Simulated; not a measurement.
# Structural relaxation of random alloy of the zinc-blende GaAs-GaSb line, x = 0.25 (64 atoms), part 2 of 3

Aim: bring random alloy of the zinc-blende GaAs-GaSb line, x = 0.25 (64 atoms) to a nearby minimum of the energy and see what moves.

Kohn-Sham DFT, PBE, PAW (set soft_2), plane waves.

The cell: 32 Ga, 24 As and 8 Sb. The host structure and its lattice constant were typed by rule, without a check against the phase diagram. Only the Γ point is sampled in the main run, in a cell whose shortest periodic width is 12 Å. The levels lack spin–orbit coupling.

So far. Step 3 (Cell and atoms relaxed): The relaxation changed the energy by -40.9 meV/atom, and atoms moved by 0.11 Å r.m.s., 0.22 Å at most.

**4. Distances and neighbours after relaxation**

Bonds before and after, by the cutoffs listed below:

```csv
pair,bonds before,bonds after,mean before (Å),mean after (Å),spread before (Å),spread after (Å)
Ga-As,96,96,2.541,2.525,0.028,0.015
Ga-Sb,32,32,2.537,2.666,0.024,0.015
```

Density 5.04 g/cm³, 25.77 Å³ an atom.

g(r), total and by pair (bins of 0.2 Å):

```csv
r (Å),total,Ga-Ga,Ga-As,Ga-Sb,As-As,As-Sb,Sb-Sb
2.40,0.37,0.00,0.97,0.00,0.00,0.00,0.00
2.60,5.91,0.00,11.90,11.50,0.00,0.00,0.00
2.80,0.00,0.00,0.00,0.00,0.00,0.00,0.00
3.00,0.00,0.00,0.00,0.00,0.00,0.00,0.00
3.20,0.00,0.00,0.00,0.00,0.00,0.00,0.00
3.40,0.00,0.00,0.00,0.00,0.00,0.00,0.00
3.60,0.00,0.00,0.00,0.00,0.00,0.00,0.00
3.80,0.00,0.00,0.00,0.00,0.00,0.00,0.00
4.00,1.46,4.29,0.00,0.00,2.47,0.41,0.00
4.20,4.92,7.38,0.00,0.00,12.11,12.40,13.80
4.40,0.67,2.41,0.00,0.00,0.00,0.37,2.19
4.60,0.09,0.06,0.12,0.24,0.00,0.00,0.00
4.80,2.85,0.00,6.17,4.27,0.00,0.00,0.00
5.00,2.05,0.00,3.79,5.08,0.00,0.00,0.00
5.20,0.16,0.00,0.23,0.58,0.00,0.00,0.00
5.40,0.00,0.00,0.00,0.00,0.00,0.00,0.00
5.60,0.01,0.04,0.00,0.00,0.00,0.00,0.00
5.80,0.96,1.90,0.00,0.00,2.07,1.60,3.00
6.00,0.72,1.35,0.00,0.00,1.53,1.54,1.71
6.20,0.30,0.24,0.56,0.20,0.06,0.00,0.00
6.40,2.00,0.00,4.09,3.73,0.00,0.00,0.00
6.60,0.73,0.00,1.28,1.95,0.00,0.00,0.00
6.80,0.01,0.00,0.02,0.00,0.00,0.00,0.00
7.00,0.40,1.44,0.00,0.00,0.27,0.00,0.00
7.20,3.16,5.17,0.00,0.00,7.33,8.21,4.32
7.40,1.22,2.62,0.28,0.14,1.47,2.21,1.91
7.60,1.61,0.18,3.09,3.27,0.00,0.00,0.00
7.80,1.06,0.00,2.12,2.08,0.00,0.00,0.00
```

Bonds by pair of elements; cutoffs follow the first minimum of g(r), held within bounds set by covalent radii, and pairs that aren't listed don't count as bonded:

```csv
pair A-B,cutoff (Å),bonds,mean length (Å),spread (Å),shortest (Å),B about A,A about B
Ga-As,2.93,96,2.52,0.015,2.48,3,4
Ga-Sb,3.08,32,2.67,0.015,2.63,1,4
```

How many atoms have how many bonded neighbours:

```csv
element,mean,4
As,4,24
Ga,4,32
Sb,4,8
```

Bond angles, per cent of each kind in bins of 5°:

```csv
angle (°),Ga-As-Ga,As-Ga-As,As-Ga-Sb,Ga-Sb-Ga,Sb-Ga-Sb
100–105,3.5,0.0,4.4,8.3,35.7
105–110,53.5,48.2,69.1,52.1,64.3
110–115,43.1,49.1,26.5,39.6,0.0
115–120,0.0,2.7,0.0,0.0,0.0
```

Bond angles (no mean is given where the spread exceeds 20°):

```csv
angle,count,mean (°),spread (°)
Ga-As-Ga,144,110,2.3
As-Ga-As,110,110,2.1
As-Ga-Sb,68,108,2.5
Ga-Sb-Ga,48,109,2.7
Sb-Ga-Sb,14,106,2.2
```

Rings of the network by King's shortest-path rule, up to 12 atoms, one path for each pair of neighbours; H, halogens, alkali and alkaline-earth atoms are left out, and the last column divides by all other atoms, bonded or not:

```csv
ring size (atoms),rings,per network atom
6,127,1.98
```

First main peaks of g(r), for some of the pairs, lie near 4.13 Å (Ga-Ga), 2.52 Å (Ga-As), 2.67 Å (Ga-Sb), 4.15 Å (As-As), 4.20 Å (As-Sb) and 4.24 Å (Sb-Sb). With the cutoffs above, all As atoms have 4, all Ga atoms have 4 and all Sb atoms have 4 bonded neighbours. The Ga-As-Ga angle averages 110° with a spread of 2°. All rings counted have 6 atoms.

**5. Single point at the relaxed geometry**

The electronic structure is read at the final geometry, in a run of its own.

Contents of input.yaml:

```yaml
crystal:
  lattice:
    - [11.77068, 0.03776, -0.07897]
    - [0.03776, 11.87249, 0.02746]
    - [-0.07897, 0.02746, 11.80309]
  atoms:
    - { symbol: Ga, position: [0.99423, 0.00803, 0.00758] }
    - { symbol: As, position: [0.12442, 0.1307, 0.12496] }
    - { symbol: Ga, position: [0.9999, 0.24918, 0.24999] }
    - { symbol: As, position: [0.12606, 0.37361, 0.37017] }
    [... 54 atom lines left out ...]
    - { symbol: Ga, position: [0.49491, 0.73806, 0.76119] }
    - { symbol: Sb, position: [0.62503, 0.87907, 0.87807] }
    - { symbol: Ga, position: [0.7559, 0.49153, 0.75809] }
    - { symbol: As, position: [0.87423, 0.6224, 0.87804] }
    - { symbol: Ga, position: [0.74779, 0.76351, 0.49937] }
    - { symbol: As, position: [0.86999, 0.88144, 0.62542] }
kpoints:
  mp_grid: { grid: [1, 1, 1] }
hamiltonian:
  xc: pbe
scf:
  occupations: { method: fermi_dirac, width: 0.025 }
output:
  forces: true
  stress: true
  populations: true
  dos:
    method: { smearing: { sigma: 0.08 } }
    de: 0.05
    projected: { site_lists: { As: [As], Ga: [Ga], Sb: [Sb] } }
  eigenvalues: true
  write_density: true
  write_potential: true
  volumetric_format: npy
```

Launch:

```console
$ dft run input.yaml --threads 4 --pin off --max-ram 8192MiB --backend cpu --events-out ev --progress --plain --runs-dir out
```

Numbers of over 12 decimals in the logs are rounded to 6 here.

The program printed:

```text
[...]
Crystal: 64 atoms, lattice volume = 1649.350 Å³
Basis set: ecut = 420 eV, 32217 PW (Γ), exchange–correlation on 160×160×160 points (8 copies of the dense FFT grid, shifted against one another)
Bands: 538, of which v1, the nominal top of the filled ones, is band 448 counted from 1 (447 counted from 0)
Symmetry: 1 space group operations
[...]
k-points: 1
[...]
SCF iter   1: F=—  HF=-289492.261991 eV  |F-HF|=—  |Δ(HF+E_count)|=         —  Δρ=2.07e-3  dr2=1.68e-1  ethr=1.77e-3  ⟨swp⟩=6.0  Hψ=1945  notcnv=0  defer=1
[...]
SCF iter   8: F=-289492.186665 eV  HF=-289492.186666 eV  |F-HF|=1.63e-8  |Δ(HF+E_count)|=   4.19e-8  Δρ=1.20e-6  dr2=4.86e-8  ethr=1.12e-11  ⟨swp⟩=14.0  Hψ=4600  notcnv=0
SCF 1 converged in 8 iterations: F = -289492.186665 eV  dr2 = 4.86e-8
[...]
SCF converged after 8 iterations
Free energy (F): -289492.186665 eV
[...]
Internal energy: -289492.168906 eV  (E = F + TS)
E sigma→0 (E₀):  -289492.177786 eV
Entropy (-TS):   -0.017760 eV (-0.277 meV/atom)
Fermi energy:    7.292490 eV
[...]
--- Forces (eV/Å), atoms counted from 1 ---
  atom   1  Ga    -0.00162671    -0.00018781     0.00199464
  atom   2  As     0.00056378     0.00043056    -0.00015836
  atom   3  Ga    -0.00203268    -0.00236651    -0.00010142
  atom   4  As     0.00376632     0.00174860     0.00201636
  atom   5  Ga    -0.00199489    -0.00300097     0.00175936
  atom   6  As     0.00144542     0.00277664    -0.00110462
  atom   7  Ga    -0.00185928    -0.00139063    -0.00302291
  atom   8  As     0.00357487     0.00083741     0.00095672
  atom   9  Ga    -0.00106607    -0.00251449     0.00249700
  atom  10  Sb     0.00168098     0.00079721    -0.00043031
  atom  11  Ga    -0.00304103    -0.00123695    -0.00265611
  atom  12  As     0.00296736     0.00143627     0.00156784
  atom  13  Ga    -0.00559152    -0.00350201    -0.00106391
  atom  14  As     0.00267073     0.00310698     0.00069304
[...]
atom  63  Ga    -0.00098271    -0.00425214     0.00194259
  atom  64  As     0.00165768     0.00512270    -0.00221655
  max |Σ_I F_I| component: 7.19e-5 eV/Å
--- Stress (GPa, compression-positive) ---
       -0.004971      -0.000898      -0.004942
       -0.000898       0.008038       0.004830
       -0.004942       0.004830      -0.004927
  P = ⅓ Tr σ = -0.0006 GPa (-0.006 kbar)
--- Band table (eV) ---
[...]
--- Löwdin populations: 64 sites ---
  site symbol       q [e]
     0     Ga     13.0185
     1     As     15.0320
     2     Ga     12.9336
[...]
63     As     15.0164
  spilling = 0.001375 (of n_electrons = 896.000000)
```

Wall time 47 s (4 threads of Arm Neoverse V1, shared host); peak memory 2.6 GiB.

Read from the output:

```yaml
free_energy: -289492.1867 eV
free_energy_per_atom: -4523.3154 eV/atom
scf_cycles: 8
pressure: -0.0006203 GPa
r_m_s_force_component: 0.00248 eV/Å
longest_force: 0.00856 eV/Å
fermi_energy: 7.292 eV
spacing_of_highest_filled_and_lowest_empty_level: 0.164 eV
levels_partly_filled_by_over_2_per_cent: 2
spilling_of_the_projection: 0.001375
```

Löwdin charges by element (they lack the spilled electrons, 0.019 e an atom on average):

```csv
element,coordination,atoms,mean charge (e),spread,least,most
As,all,24,-0.0282,0.0056,-0.0389,-0.0158
Ga,all,32,-0.0173,0.083,-0.201,0.0742
Sb,all,8,0.308,0.0066,0.299,0.320
```

Charge against the make-up of the first shell:

```csv
As neighbours of Ga,atoms,mean charge (e)
1,3,-0.195
2,5,-0.107
3,13,-0.016
4,11,0.07
```

States in the cell by windows of 1 eV, zero at the Fermi level; the larger projections on atomic orbitals stand beside the total:

```csv
from (eV),to (eV),total,As p,Ga p,Ga s,Sb p,As s
-10,-9,13.0,0.2,2.9,1.4,0.1,1.6
-9,-8,3.0,0.0,0.8,0.1,0.0,0.2
-8,-7,0.0,0.0,0.0,0.0,0.0,0.0
-7,-6,26.0,8.3,1.5,13.4,2.3,0.2
-6,-5,24.0,7.3,2.0,9.8,2.0,1.9
-5,-4,11.2,3.5,0.4,4.1,0.8,1.5
-4,-3,42.1,20.0,15.6,1.1,4.5,0.2
-3,-2,18.7,8.1,6.9,0.2,3.3,0.0
-2,-1,53.1,30.1,15.4,0.0,7.1,0.0
-1,0,17.0,5.5,3.8,1.2,5.5,0.6
0,1,10.0,1.8,2.3,2.9,0.9,1.4
1,2,24.6,4.8,8.6,5.4,2.0,1.3
2,3,35.1,7.1,12.1,6.6,2.3,3.1
3,4,17.9,5.7,5.4,3.9,1.5,0.1
4,5,55.6,9.9,28.7,1.6,3.2,2.2
```

Between -26 and -10 eV lie 368 more states.

The stored curve holds about 576 of the 896 electrons; the rest, give or take the few that broadening carries across the Fermi level, lie in deeper levels below its range.

The levels nearest the highest filled one (over half full), pooled over k-points and spins:

```csv
level less the highest filled one (eV),occupation
-0.774,2
-0.714,2
-0.675,2
-0.238,2
-0.0385,1.99
0,1.93
0.164,0.08
0.432,0
0.550,0
0.731,0
0.737,0
1.36,0
```

Valence density in the ac plane at fractional y = 0.128, with atoms of As and Sb within 0.2 Å of it. It is the smooth field of the valence electrons, not physical close to the nuclei.

Ten steps, logarithmic in the rise over the least value, from '0' (0 e/Å³) to '9' (23 e/Å³), each cell a mean:
```
000000000111221100000000001122111
000000000124653110000000012355421
000000000137995210000000012699631
000000000136874210000000012588521
000000000112322100000000011233211
000000000011111000000000001111100
011121110000000000111111000000000
113454210000000001235532100000000
125897421000000001269962100000000
124786311000000001268852100000000
112333210000000001123321100000000
011111100000000000111111000000000
000000000011111100000000001111110
000000000123442110000000011355321
000000000137995210000000012699631
000000000136985210000000012588621
000000000123432110000000011233211
000000000011111100000000000111110
011111110000000000112111000000000
012454210000000001235532100000000
125897411000000001379962100000000
124786310000000001268852100000000
012332110000000001123321100000000
001111100000000000011110000000000
```
Columns run along a (11.8 Å), rows up along c (11.8 Å). Atoms in or near the plane, at fractional coordinates: As at (0.12, 0.12), As at (0.38, 0.37), Sb at (0.12, 0.62), As at (0.38, 0.88), As at (0.63, 0.13), As at (0.87, 0.37), As at (0.63, 0.62), As at (0.87, 0.88).

Electrostatic potential energy in the ac plane at fractional y = 0.128, with atoms of As and Sb within 0.2 Å of it. With pseudopotentials it is smooth inside the atoms' cores, unlike the true potential.

Ten even steps from '0' (-11 eV) to '9' (11 eV), each cell a mean:
```
999999999886557899999999988755788
999999999841422689999999986133158
999999999617992489999999982499527
999999999723761589999999983277238
999999999863235899999999987422478
999999998888889999999999888888899
987545788999999999876678889999999
851000268999999998622226899999999
720000048999999997249942899999999
830000058999999997238823899999999
873101479999999998731237899999999
988777899999999988888888899999999
999999999987778888999999988766789
999999999852212789999999986222258
999999999715992489999999983399427
999999999714981489999999983288328
999999999862114789999999987312378
899999998888778889999999999888888
988667888999999998876678999999999
973231479999999998513216899999999
842897169999999997159942899999999
851685169999999997238724899999999
885223689999999998732247899999999
888888899999999989988889899999998
```
Columns run along a (11.8 Å; values clipped at the 3rd and 97th percentile), rows up along c (11.8 Å). Atoms in or near the plane, at fractional coordinates: As at (0.12, 0.12), As at (0.38, 0.37), Sb at (0.12, 0.62), As at (0.38, 0.88), As at (0.63, 0.13), As at (0.87, 0.37), As at (0.63, 0.62), As at (0.87, 0.88).

Mean Löwdin charges: As -0.03, Ga -0.02, Sb +0.31 e. Charges this small depend on the projection, at times even in sign. The charge on Ga changes by +0.089 e for each As neighbour that takes the place of another kind, on average. Within 0.4 eV of the Fermi level the largest share is As p (36 % of the projected weight).

A closer look about Ga13, whose charge lies farthest from its element's mean: 17 atoms, nearest first, numbered in the order of the input, with positions taken from that point.

```csv
atom,x,y,z,distance (Å),bonds,Löwdin charge (e)
Ga13,0.00,0.00,0.00,0.00,4,-0.20
As14,1.40,1.51,1.40,2.49,4,-0.02
Sb28,-1.60,-1.55,1.43,2.64,4,0.30
Sb32,1.43,-1.51,-1.64,2.65,4,0.32
Sb10,-1.56,1.48,-1.58,2.67,4,0.31
Ga33,2.78,0.02,2.92,4.03,4,-0.02
Ga7,-0.10,2.91,2.88,4.09,4,0.07
Ga43,2.89,2.90,-0.12,4.10,4,0.07
Ga59,2.78,-3.18,-0.01,4.23,4,-0.19
Ga11,-3.07,2.94,0.03,4.25,4,-0.01
Ga23,-0.04,-3.12,2.93,4.28,4,-0.01
Ga1,-3.12,0.01,2.95,4.29,4,-0.02
Ga15,0.03,2.94,-3.14,4.30,4,-0.02
Ga41,2.99,0.03,-3.18,4.36,4,-0.02
Ga9,-3.14,-0.09,-3.05,4.38,4,-0.11
Ga27,-3.19,-3.06,-0.09,4.42,4,-0.11
Ga31,0.01,-3.19,-3.16,4.49,4,-0.20
```

The column of bonds counts only the pairs Ga-As within 2.93 Å, Ga-Sb within 3.08 Å; other neighbours, such as metal atoms beside each other in a compound, aren't counted, and periodic images can show an atom twice.

**6. K-mesh 2×2×2**

A denser mesh tests the sampling of the Brillouin zone.

Changes to input.yaml since step 5:

```diff
@@ -8,3 +8,3 @@
 kpoints:
-  mp_grid: { grid: [1, 1, 1] }
+  mp_grid: { grid: [2, 2, 2] }
 hamiltonian:
@@ -22,4 +22 @@
   eigenvalues: true
-  write_density: true
-  write_potential: true
-  volumetric_format: npy
```

The program printed:

```text
[...]
Crystal: 64 atoms, lattice volume = 1649.350 Å³
Basis set: ecut = 420 eV, 32217 PW (Γ), exchange–correlation on 160×160×160 points (8 copies of the dense FFT grid, shifted against one another)
Bands: 538, of which v1, the nominal top of the filled ones, is band 448 counted from 1 (447 counted from 0)
Symmetry: 1 space group operations
[...]
k-points: 8
[...]
SCF iter   1: F=—  HF=-289497.768651 eV  |F-HF|=—  |Δ(HF+E_count)|=         —  Δρ=1.76e-3  dr2=1.10e-1  ethr=1.77e-3  ⟨swp⟩=6.0  Hψ=15581  notcnv=0  defer=3
[...]
SCF iter   8: F=—  HF=-289497.713446 eV  |F-HF|=—  |Δ(HF+E_count)|=   3.64e-6  Δρ=3.37e-6  dr2=1.79e-7  ethr=2.33e-10  ⟨swp⟩=2.0  Hψ=7231  notcnv=0  defer=641
SCF iter   9: F=-289497.713446 eV  HF=-289497.713446 eV  |F-HF|=5.70e-9  |Δ(HF+E_count)|=   2.30e-7  Δρ=1.27e-6  dr2=3.22e-8  ethr=1.12e-11  ⟨swp⟩=10.0  Hψ=23294  notcnv=0
SCF 1 converged in 9 iterations: F = -289497.713446 eV  dr2 = 3.22e-8
[...]
SCF converged after 9 iterations
Free energy (F): -289497.713446 eV
[...]
Internal energy: -289497.711006 eV  (E = F + TS)
E sigma→0 (E₀):  -289497.712226 eV
Entropy (-TS):   -0.002440 eV (-0.038 meV/atom)
Fermi energy:    7.305101 eV
[...]
Σ components = -289497.713446   (vs F -289497.713446, Δ=0.00e0)
--- Forces (eV/Å), atoms counted from 1 ---
  atom   1  Ga    -0.09642676     0.03302710    -0.04481149
  atom   2  As     0.05974031    -0.08630011     0.01654431
  atom   3  Ga     0.01847992     0.08018694    -0.02009974
  atom   4  As     0.08927553    -0.08995455     0.04556538
[...]
atom  64  As    -0.00633377    -0.06426760     0.00979780
  max |Σ_I F_I| component: 3.54e-6 eV/Å
--- Stress (GPa, compression-positive) ---
       -0.929563      -0.105392       0.246719
       -0.105392      -1.348465      -0.059693
        0.246719      -0.059693      -1.068112
  P = ⅓ Tr σ = -1.1154 GPa (-11.154 kbar)
--- Band table (eV; the first three rows and the last of 8) ---
[...]
--- Löwdin populations: 64 sites ---
  site symbol       q [e]
     0     Ga     13.0284
     1     As     15.0149
     2     Ga     12.9373
[...]
63     As     14.9977
  spilling = 0.001418 (of n_electrons = 896.000000)
```

The job ended after 9.1 min (4 threads; peak memory 6.5 GiB).

The program notes that it cut back its work space to fit the memory limit.

Geometry and reference: those of the single point at the relaxed geometry.

Forces differ from those of the single point at the relaxed geometry by 102 meV/Å r.m.s.; the energy by -86 meV/atom, the pressure by -1.1 GPa and the gap by -0.0058 eV. It took 9.1 min and 9 cycles; the reference's time can't be set against it, since the two runs asked for unlike analyses.

[end of part 2 of 3]

[Logs are printed without paths, hosts, clocks, repeated set-up lines and the standing remarks that a program may print on its own settings, such as how far it seeks lower states.]

[Hosts, paths, dates, database ids (printed as entryN), source tags and the programs' standing remarks are cut or masked in the printed files.]
